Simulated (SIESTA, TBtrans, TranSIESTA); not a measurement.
# Transport through B chain with one bond drawn out by 0.9 Å

How does B chain with one bond drawn out by 0.9 Å carry current as the voltage rises? The current runs along the third cell vector; the first and last atoms are layers of the leads.

Calculated with SIESTA 5.4.2, TranSIESTA 5.4.2 and TBtrans 5.4.2; PBE, numerical atomic orbitals (SZP), PseudoDojo norm-conserving files converted to PSML; Green functions with half-infinite leads, in the first sound run; inputs show where later runs differ.

## Step 1: The structure

The cell holds 14 atoms: 14 B. Its edges and angles: a = 9.000 Å, b = 9.000 Å, c = 22.600 Å, α = 90.0°, β = 90.0°, γ = 90.0°. Regions: left electrode layer, 5 atoms (5 B); scattering region, 4 atoms (4 B); right electrode layer, 5 atoms (5 B). Vacuum lies along a and b. The structure's axis is c.

As a file:

```cif
data_structure
_symmetry_space_group_name_H-M 'P 1'
_symmetry_Int_Tables_number 1
_cell_length_a 9.0000
_cell_length_b 9.0000
_cell_length_c 22.6000
_cell_angle_alpha 90.000
_cell_angle_beta 90.000
_cell_angle_gamma 90.000
_cell_volume 1830.60
loop_
_atom_site_label
_atom_site_type_symbol
_atom_site_fract_x
_atom_site_fract_y
_atom_site_fract_z
_atom_site_occupancy
B1 B 0.50000 0.50000 0.03429 1
B2 B 0.50000 0.50000 0.10288 1
B3 B 0.50000 0.50000 0.17146 1
B4 B 0.50000 0.50000 0.24004 1
B5 B 0.50000 0.50000 0.30863 1
B6 B 0.50000 0.50000 0.37721 1
B7 B 0.50000 0.50000 0.44580 1
B8 B 0.50000 0.50000 0.55420 1
B9 B 0.50000 0.50000 0.62279 1
B10 B 0.50000 0.50000 0.69137 1
B11 B 0.50000 0.50000 0.75996 1
B12 B 0.50000 0.50000 0.82854 1
B13 B 0.50000 0.50000 0.89712 1
B14 B 0.50000 0.50000 0.96571 1
```

## Step 2: Bulk run of the lead

First the electrode alone: a periodic run of one principal layer, saved for the self-energies. Its Fermi level is the reference for all that follows.

Contents of ELEC.fdf:

```
SystemLabel ELEC
NumberOfAtoms 5
NumberOfSpecies 1
%block ChemicalSpeciesLabel
  1 5 B
%endblock ChemicalSpeciesLabel
LatticeConstant 1.0 Ang
%block LatticeVectors
  9.000000 0.000000 0.000000
  0.000000 9.000000 0.000000
  0.000000 0.000000 7.750000
%endblock LatticeVectors
AtomicCoordinatesFormat Ang
%block AtomicCoordinatesAndAtomicSpecies
  4.500000 4.500000 0.775000 1
  4.500000 4.500000 2.325000 1
  4.500000 4.500000 3.875000 1
  4.500000 4.500000 5.425000 1
  4.500000 4.500000 6.975000 1
%endblock AtomicCoordinatesAndAtomicSpecies
XC.Functional GGA
XC.Authors PBE
PAO.BasisSize SZP
PAO.EnergyShift 0.01 Ry
PAO.SplitNorm 0.15
Mesh.Cutoff 250 Ry
ElectronicTemperature 300 K
Spin non-polarized
MaxSCFIterations 200
SCF.MustConverge true
SCF.DM.Tolerance 0.0001
SCF.H.Tolerance 0.001 eV
SCF.Mixer.Method Pulay
SCF.Mixer.Weight 0.1
SCF.Mixer.History 10
WriteMullikenPop 1
%block kgrid.MonkhorstPack
  1 0 0 0.0
  0 1 0 0.0
  0 0 40 0.0
%endblock kgrid.MonkhorstPack
Diag.ParallelOverK true
TS.HS.Save true
```

The run is started by

```bash
> OMP_NUM_THREADS=1 mpirun -n 2 siesta ELEC.fdf > main.lead.out
```

The program printed:

```text
[set-up: chosen lines alone; mixer, timer, moment and ruler lines and repeats of a warning are left out throughout]
                           *  WELCOME TO SIESTA  *
reinit: Reading from file ELEC.fdf
reinit: System Label: ELEC
%block PAO.Basis                 # Define Basis set
# WARNING: This information might be incomplete!
B                     2                    # Species label, number of l-shells
 n=2   0   1                         # n, l, Nzeta
   5.254
   1.000
 n=2   1   1 P   1                   # n, l, Nzeta, Polarization, NzetaPol
   6.393
   1.000
%endblock PAO.Basis
siesta: System type = chain
initatomlists: Number of atoms, orbitals, and projectors:      5    45    40
redata: Spin configuration                          = none
redata: Mesh Cutoff                                 =   250.0000 Ry
redata: Max. number of SCF Iter                     =      200
Total number of electrons:    15.000000
siesta: k-grid: Number of k-points = 21
Attempting to read DM from file... Failed...
InitMesh: MESH = 90 x 90 x 80 = 648000
InitMesh: Mesh cutoff (required, used) =   250.000   276.377 Ry
[...]
iscf     Eharris(eV)        E_KS(eV)     FreeEng(eV)     dDmax    Ef(eV) dHmax(eV)
   scf:    1     -391.439546     -386.916751     -386.923060  1.392345 -6.630504  0.619038
   scf:    2     -386.934623     -386.925733     -386.932032  0.002011 -6.607421  0.535963
   scf:    3     -386.983453     -386.956487     -386.962723  0.012995 -6.466981  0.051030
   scf:    4     -386.957584     -386.957071     -386.963299  0.002034 -6.524287  0.019428
   scf:    5     -386.957090     -386.957081     -386.963308  0.000214 -6.513739  0.001405
   scf:    6     -386.957081     -386.957081     -386.963308  0.000017 -6.512883  0.000022
SCF Convergence by DM+H criterion
max |DM_out - DM_in|         :     0.0000170953
max |H_out - H_in|      (eV) :     0.0000221673
SCF cycle converged after 6 iterations
[...]
siesta: E_KS(eV) =             -386.9571
[...]
Max    0.000000    constrained
[...]
siesta: Final energy (eV):
siesta:  Band Struct. =    -159.254944
siesta:       Kinetic =     220.519759
siesta:       Hartree =     404.820847
siesta:         Edftu =       0.000000
siesta:       Eso     =       0.000000
siesta:    Ext. field =       0.000000
siesta:         Exch. =    -134.082852
siesta:         Corr. =     -14.927268
siesta:     Bulk bias =       0.000000
siesta:   Exch.-corr. =    -149.010120
siesta:  Ion-electron =   -1015.958664
siesta:       Ion-ion =     152.671097
siesta:       Ekinion =       0.000000
siesta: D3 dispersion =       0.000000
siesta:         Total =    -386.957081
siesta:         Fermi =      -6.512883
[...]
WARNING: BASIS_ENTHALPY and BASIS_HARRIS_ENTHALPY files are deprecated. They will be removed in future releases.
[...]
Mulliken Atomic Populations:
Atom #   charge [q] valence [e]  Species
     1    -0.000000    3.000000  B
     2    -0.000000    3.000000  B
     3     0.000000    3.000000  B
     4     0.000000    3.000000  B
     5     0.000000    3.000000  B
--------------------
 Total    -0.000000
[...]
Job completed
Job completed
```

It took 3.7 s on 2 MPI ranks of Arm Neoverse V1, shared host; peak memory 0.38 GiB.

This step gave:

| Item | Value |
| --- | --- |
| free energy | -386.9633 eV |
| Fermi energy | -6.513 eV |
| orbitals | 45 |
| largest coupling past the next principal layer | 0 eV |

SIESTA lists orbital radii in bohr. The longest on the lead's atoms, 6.39 bohr, is 3.38 Å, so two such orbitals overlap up to 6.77 Å; the nearest atoms of layers two apart are 9.30 Å apart. The projectors of the pseudopotentials let the Hamiltonian reach a little farther than the overlap.

The open system couples each principal layer to its neighbours alone. The stored Hamiltonian has no element past the next layer.

## Step 3: The junction at zero bias, case first run

This step: PBE, numerical atomic orbitals (SZP), PseudoDojo norm-conserving files converted to PSML; open system by non-equilibrium Green functions (TranSIESTA 5.4.2).

The scattering region is made self-consistent with the leads attached; the density comes from a contour in the complex plane, and the charge is free to flow in or out.

Contents of DEV.fdf:

```
SystemLabel DEV
NumberOfAtoms 14
NumberOfSpecies 1
%block ChemicalSpeciesLabel
  1 5 B
%endblock ChemicalSpeciesLabel
LatticeConstant 1.0 Ang
%block LatticeVectors
  9.000000 0.000000 0.000000
  0.000000 9.000000 0.000000
  0.000000 0.000000 22.600000
%endblock LatticeVectors
AtomicCoordinatesFormat Ang
%block AtomicCoordinatesAndAtomicSpecies
  4.500000 4.500000 0.775000 1
  4.500000 4.500000 2.325000 1
  4.500000 4.500000 3.875000 1
  4.500000 4.500000 5.425000 1
  4.500000 4.500000 6.975000 1
  4.500000 4.500000 8.525000 1
  4.500000 4.500000 10.075000 1
  4.500000 4.500000 12.525000 1
  4.500000 4.500000 14.075000 1
  4.500000 4.500000 15.625000 1
  4.500000 4.500000 17.175000 1
  4.500000 4.500000 18.725000 1
  4.500000 4.500000 20.275000 1
  4.500000 4.500000 21.825000 1
%endblock AtomicCoordinatesAndAtomicSpecies
XC.Functional GGA
XC.Authors PBE
PAO.BasisSize SZP
PAO.EnergyShift 0.01 Ry
PAO.SplitNorm 0.15
Mesh.Cutoff 250 Ry
ElectronicTemperature 300 K
Spin non-polarized
MaxSCFIterations 200
SCF.MustConverge true
SCF.DM.Tolerance 0.002
SCF.H.Tolerance 0.03 eV
TS.SCF.DM.Tolerance 0.0001
TS.SCF.H.Tolerance 2.205e-04 Ry
SCF.Mixer.Method Pulay
SCF.Mixer.Weight 0.1
SCF.Mixer.History 10
WriteMullikenPop 1
%block kgrid.MonkhorstPack
  1 0 0 0.0
  0 1 0 0.0
  0 0 7 0.0
%endblock kgrid.MonkhorstPack
%block TS.Elecs
  Left
  Right
%endblock TS.Elecs
%block TS.Elec.Left
  HS ELEC.TSHS
  chemical-potential Left
  semi-inf-direction -A3
  electrode-position 1
  bulk true
  Eta 0.0001 eV
  Out-of-core true
  tbt.Out-of-core false
%endblock TS.Elec.Left
%block TS.Elec.Right
  HS ELEC.TSHS
  chemical-potential Right
  semi-inf-direction +A3
  electrode-position end -1
  bulk true
  Eta 0.0001 eV
  Out-of-core true
  tbt.Out-of-core false
%endblock TS.Elec.Right
%block TS.ChemPots
  Left
  Right
%endblock TS.ChemPots
%block TS.ChemPot.Left
  mu V/2
  contour.eq
    begin
      C-Left
      T-Left
    end
%endblock TS.ChemPot.Left
%block TS.Contour.C-Left
  part circle
  from -30.0 eV + V/2 to -10 kT + V/2
  points 25
  method g-legendre
%endblock TS.Contour.C-Left
%block TS.Contour.T-Left
  part tail
  from prev to inf
  points 10
  method g-fermi
%endblock TS.Contour.T-Left
%block TS.ChemPot.Right
  mu -V/2
  contour.eq
    begin
      C-Right
      T-Right
    end
%endblock TS.ChemPot.Right
%block TS.Contour.C-Right
  part circle
  from -30.0 eV - V/2 to -10 kT - V/2
  points 25
  method g-legendre
%endblock TS.Contour.C-Right
%block TS.Contour.T-Right
  part tail
  from prev to inf
  points 10
  method g-fermi
%endblock TS.Contour.T-Right
TS.Elecs.Neglect.Principal true
TS.Contours.Eq.Pole 2.5 eV
%block TS.Contours.nEq
  neq
%endblock TS.Contours.nEq
%block TS.Contour.nEq.neq
  part line
  from -|V|/2 - 5 kT to |V|/2 + 5 kT
  delta 0.02 eV
  method mid-rule
%endblock TS.Contour.nEq.neq
SaveElectrostaticPotential true
DM.UseSaveDM true
SolutionMethod transiesta
TS.Voltage 0 eV
TS.SCF.dQ.Converge false
TS.Contours.nEq.Eta 0.005 eV
```

The run is started by

```bash
> OMP_NUM_THREADS=1 mpirun -n 2 siesta DEV.fdf > main.scf0.out
```

The program printed:

```text
[set-up: chosen lines alone; mixer, timer, moment and ruler lines and repeats of a warning are left out throughout]
                           *  WELCOME TO SIESTA  *
reinit: Reading from file DEV.fdf
reinit: System Label: DEV
# WARNING: This information might be incomplete!
siesta: System type = chain
initatomlists: Number of atoms, orbitals, and projectors:     14   126   112
redata: Spin configuration                          = none
redata: Mesh Cutoff                                 =   250.0000 Ry
redata: Max. number of SCF Iter                     =      200
Total number of electrons:    42.000000
siesta: k-grid: Number of k-points = 4
ts: Voltage                                         =    0.0000 Volts
ts: Electronic temperature                          =  300.000000 K
ts: Solution method                                 =    BTD
ts:           >> Electrodes <<
ts: >> Left
ts:   Semi-infinite direction for electrode         = negative wrt. E3
ts:   Chemical shift                                =    0.000000 eV
ts:   Electronic temperature                        =  300.000000 K
ts:   Bulk H, S in electrode region                 =    T
ts: >> Right
ts:   Semi-infinite direction for electrode         = positive wrt. E3
ts:   Chemical shift                                =    0.000000 eV
ts:   Electronic temperature                        =  300.000000 K
ts:   Bulk H, S in electrode region                 =    T
ts:            >> Residual contour <<
ts:    Number of poles                              =   16
ts:          >> Equilibrium contour <<
 Left principal cell is perfect!
 Right principal cell is perfect!
Attempting to read DM, EDM from TSDE file... Failed...
Attempting to read DM from file... Failed...
transiesta: Initialization run using siesta
InitMesh: MESH = 90 x 90 x 216 = 1749600
InitMesh: Mesh cutoff (required, used) =   250.000   252.460 Ry
[...]
iscf     Eharris(eV)        E_KS(eV)     FreeEng(eV)     dDmax    Ef(eV) dHmax(eV)
   scf:    1    -1073.310587    -1074.112038    -1074.171071  1.403880 -6.455343 11.534337
   scf:    2    -1066.674521    -1076.862542    -1076.910608  0.164814 -6.733317  8.378406
   scf:    3    -1080.342107    -1079.828733    -1079.872614  0.080304 -6.587400  1.388445
   scf:    4    -1080.460974    -1080.324409    -1080.358825  0.056521 -6.562625  0.539407
   scf:    5    -1080.383385    -1080.366225    -1080.400537  0.009501 -6.545124  0.322379
   scf:    6    -1080.354005    -1080.384247    -1080.416151  0.023059 -6.536282  0.651682
   scf:    7    -1080.058958    -1080.313680    -1080.348446  0.035382 -6.510900  1.407608
   scf:    8    -1080.130170    -1080.359521    -1080.391152  0.043217 -6.540296  1.116976
   scf:    9    -1079.766454    -1080.251526    -1080.286429  0.048516 -6.524951  1.980429
   scf:   10    -1080.386879    -1080.349394    -1080.384472  0.010508 -6.536541  0.956630
   scf:   11    -1080.427459    -1080.397921    -1080.431659  0.010973 -6.549595  0.626664
   scf:   12    -1080.419692    -1080.411234    -1080.444360  0.006580 -6.556728  0.318949
   scf:   13    -1080.417084    -1080.415596    -1080.448586  0.003208 -6.559580  0.054663
   scf:   14    -1080.415785    -1080.415792    -1080.448708  0.001174 -6.560800  0.015271
SCF Convergence by DM+H criterion
max |DM_out - DM_in|         :     0.0011742216
max |H_out - H_in|      (eV) :     0.0152705493
SCF cycle converged after 14 iterations
[...]
*  WELCOME TO TRANSIESTA  *
[...]
transiesta: Charge distribution, target =     42.00000
Total charge                  [Q]  :     42.00000
Device                        [D]  :     10.85834
Left                          [E1] :    13.94415
Left                 / device [C1] :     1.11434
Right                         [E2] :    13.94415
Right                / device [C2] :     1.11434
Other                         [O]  :      1.02469
Excess charge                [dQ]  :  2.84217E-14
ts-q:         D        E1        C1        E2        C2         dQ
ts-q:    10.653    13.944     1.125    13.944     1.125 -0.184E+00
[...]
iscf     Eharris(eV)        E_KS(eV)     FreeEng(eV)     dDmax    Ef(eV) dHmax(eV)
ts-scf:    1    -1559.931552    -1561.910461    -1561.910461  0.030747 -6.560800  1.145071
ts-q:    11.129    13.944     1.156    13.944     1.156  0.353E+00
ts-scf:    2    -1568.550296    -1565.631311    -1565.631311  0.040416 -6.560800  2.308575
ts-q:    10.806    13.944     1.138    13.944     1.138 -0.488E-02
ts-scf:    3    -1560.724604    -1563.326192    -1563.326192  0.027959 -6.560800  0.069182
ts-q:    10.802    13.944     1.140    13.944     1.140 -0.474E-02
ts-scf:    4    -1563.426120    -1563.376228    -1563.376228  0.001748 -6.560800  0.053980
ts-q:    10.816    13.944     1.142    13.944     1.142  0.122E-01
ts-scf:    5    -1563.723545    -1563.549150    -1563.549150  0.002871 -6.560800  0.064285
ts-q:    10.758    13.944     1.134    13.944     1.134 -0.601E-01
ts-scf:    6    -1562.392672    -1562.984317    -1562.984317  0.005447 -6.560800  0.358625
ts-q:    10.809    13.944     1.140    13.944     1.140  0.258E-02
ts-scf:    7    -1563.971522    -1563.476894    -1563.476894  0.004569 -6.560800  0.014081
ts-q:    10.811    13.944     1.140    13.944     1.140  0.478E-02
ts-scf:    8    -1563.512903    -1563.494751    -1563.494751  0.000178 -6.560800  0.026748
ts-q:    10.808    13.944     1.140    13.944     1.140  0.139E-02
ts-scf:    9    -1563.449717    -1563.472489    -1563.472489  0.000323 -6.560800  0.007541
ts-q:    10.808    13.944     1.140    13.944     1.140  0.927E-03
ts-scf:   10    -1563.461796    -1563.467177    -1563.467177  0.000082 -6.560800  0.004428
ts-q:    10.807    13.944     1.140    13.944     1.140  0.701E-04
ts-scf:   11    -1563.451372    -1563.459338    -1563.459338  0.000071 -6.560800  0.000777
SCF Convergence by DM+H criterion
max |DM_out - DM_in|         :     0.0000707686
max |H_out - H_in|      (eV) :     0.0007766053
     Q(TS) - Q(dev)          :     0.0000701053
SCF cycle converged after 11 iterations
[...]
siesta: E_KS(eV) =            -1080.1431
[...]
Max    5.596314    constrained
[...]
Max    5.596314    constrained
[...]
transiesta: Charge distribution, target =     42.00000
Total charge                  [Q]  :     42.00007
Device                        [D]  :     10.80722
Left                          [E1] :    13.94415
Left                 / device [C1] :     1.13993
Right                         [E2] :    13.94415
Right                / device [C2] :     1.13993
Other                         [O]  :      1.02469
Excess charge                [dQ]  :  7.01053E-05
[...]
siesta: Final energy (eV):
siesta:  Band Struct. =    -444.962089
siesta:       Kinetic =     607.337093
siesta:       Hartree =    1093.872536
siesta:         Edftu =       0.000000
siesta:       Eso     =       0.000000
siesta:    Ext. field =       0.000000
siesta:         Exch. =    -371.132395
siesta:         Corr. =     -41.469275
siesta:     Bulk bias =       0.000000
siesta:   Exch.-corr. =    -412.601670
siesta:  Ion-electron =   -2760.276706
siesta:       Ion-ion =     391.525598
siesta:       Ekinion =       0.000000
siesta: D3 dispersion =       0.000000
siesta:         Total =   -1080.143149
ts:         E-dN  =       0.000000
ts:     Band Stru =    -138.288744
ts:       Kinetic =     178.638476
ts:      Ion-elec =   -2814.894278
ts:         Total =   -1563.459338
siesta:         Fermi =      -6.560800
siesta: Atomic forces (eV/Ang):
siesta:      1    0.000000    0.000000    0.083870
siesta:      2   -0.000000   -0.000000    0.022969
siesta:      3    0.000000    0.000000   -0.209178
siesta:      4   -0.000000    0.000000    0.064211
siesta:      5   -0.000000    0.000000    0.659794
siesta:      6    0.000000   -0.000000   -0.895929
siesta:      7    0.000000   -0.000000    5.596314
siesta:      8   -0.000000    0.000000   -5.596313
siesta:      9   -0.000000   -0.000000    0.895928
siesta:     10    0.000000   -0.000000   -0.659794
siesta:     11    0.000000   -0.000000   -0.064211
siesta:     12   -0.000000   -0.000000    0.209178
siesta:     13    0.000000    0.000000   -0.022969
siesta:     14   -0.000000    0.000000   -0.083870
siesta: ----------------------------------------
siesta:    Tot   -0.000000    0.000000    0.000000
[...]
WARNING: BASIS_ENTHALPY and BASIS_HARRIS_ENTHALPY files are deprecated. They will be removed in future releases.
[...]
Mulliken Atomic Populations:
Atom #   charge [q] valence [e]  Species
     1    -0.000322    3.000322  B
     2    -0.006037    3.006037  B
     3     0.002602    2.997398  B
     4     0.012369    2.987631  B
     5    -0.035068    3.035068  B
     6    -0.078007    3.078007  B
     7     0.104429    2.895571  B
     8     0.104429    2.895571  B
     9    -0.078007    3.078007  B
    10    -0.035068    3.035068  B
    11     0.012369    2.987631  B
    12     0.002602    2.997398  B
    13    -0.006037    3.006037  B
    14    -0.000322    3.000322  B
--------------------
 Total    -0.000070
[...]
dhscf: Vacuum level (max, mean) =   -0.048630   -0.127299 eV
[...]
Job completed
Job completed
```

Elapsed: 24 s, on 2 MPI ranks; peak memory 0.58 GiB.

This step gave:

| Quantity | Value |
| --- | --- |
| orbitals | 126 |
| excess charge of the open region | 7.01e-5 e |

The open region is not held to a fixed charge; it ends 7.0e-5 electron over neutrality, which is small. The largest force on an atom between the electrode layers and over 3 Å from them is 5.6 eV/Å, so this geometry lies far from its minimum at this level.

(Continued in part 2 of 4.)

[Logs are printed without paths, hosts, clocks, repeated set-up lines and the standing remarks that a program may print on its own settings, such as how far it seeks lower states.]

[Hosts, paths, dates, database ids (printed as entryN), source tags and the programs' standing remarks are cut or masked in the printed files.]

[The hand estimate by Mott's formula is printed only where it lies within 25 % of the full integral.]
